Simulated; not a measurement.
## 2H-TiBr2 monolayer: dipole of the cell against applied field, fitted and tested on a withheld row

System: 2H-TiBr2 monolayer, 2 Br and 1 Ti in the cell. Cell as run: a = 3.434, b = 3.434, c = 21.378 Å, angles 90.0, 90.0, 120.0°, 3 atoms. From the study “2H-TiBr2 monolayer in a perpendicular field”.

Method: plane-wave DFT, PBE-D4, built-in PAW; response to a field along the normal, atoms held. Semilocal functionals give gaps that are too small, and excitons are not included. The field series itself is without spin-orbit coupling.

The table, with one value held back:

| applied field (V/Å) | dipole of the cell (e·Å) |
| --- | --- |
| -0.25 | -0.0734 |
| -0.03 | -0.0088 |
| 0 | 0.0000 |
| 0.03 | 0.0088 |
| 0.15 | ? |
| 0.25 | 0.0734 |

Fit the rows given and predict the dipole of the cell at applied field = 0.15 V/Å.

**Law.** In a weak field the induced dipole is proportional to the field, so the points should lie on a straight line whose intercept is the permanent dipole. In symbols, p = c0 + c1 F, with dipole of the cell in e·Å.

**Fit.** Least squares on 5 rows: the means are 0 for F and 0 for the value; the sums about the means are Sxx = 0.1268 and Sxy = 0.037228. So c1 = Sxy/Sxx = 0.293596 and c0 = 0 − c1 × 0 = 0.

| applied field (V/Å) | computed | fit | computed − fit |
| --- | --- | --- | --- |
| -0.25 | -0.0734 | -0.07340 | 0.00000 |
| -0.03 | -0.0088 | -0.00881 | 0.00001 |
| 0 | 0.0000 | 0.00000 | 0.00000 |
| 0.03 | 0.0088 | 0.00881 | -0.00001 |
| 0.25 | 0.0734 | 0.07340 | 0.00000 |

The slope, 0.294 e Å²/V, is the response of the cell; times 14.40 eV Å it is a polarisability volume α of 4.23 Å³. Over the cell's area of 10.22 Å², 4πα/A = 5.2 Å, which in a slab model is d (1 − 1/ε).

**Prediction.** At applied field = 0.15 V/Å the law predicts 0.04404 e·Å. The computed value is 0.0440 e·Å, within one unit of its last digit of the prediction. The row lies between fitted rows, so this is an interpolation. The miss is of the size of the rounding of the printed values.

Wall times in the study that this comes from, which may hold more runs than are used here (PBE-D4, TiBr2, 3 atoms, k-mesh 18×18×1, cutoff 420 eV), all on 4 threads of Arm Neoverse V1, shared host:

| run | runs | wall time |
| --- | --- | --- |
| SCF, bands and DOS | 2 | 12 s each |
| SCF and bands | 4 | 7.4 to 7.7 s each |

[Hosts, paths, dates, database ids (printed as entryN), source tags and the programs' standing remarks are cut or masked in the printed files.]

[Maps of the electrostatic potential energy from the program leave out the sawtooth potential of an applied field or a dipole correction, so their vacuum need not be flat; planar profiles and work functions include it.]
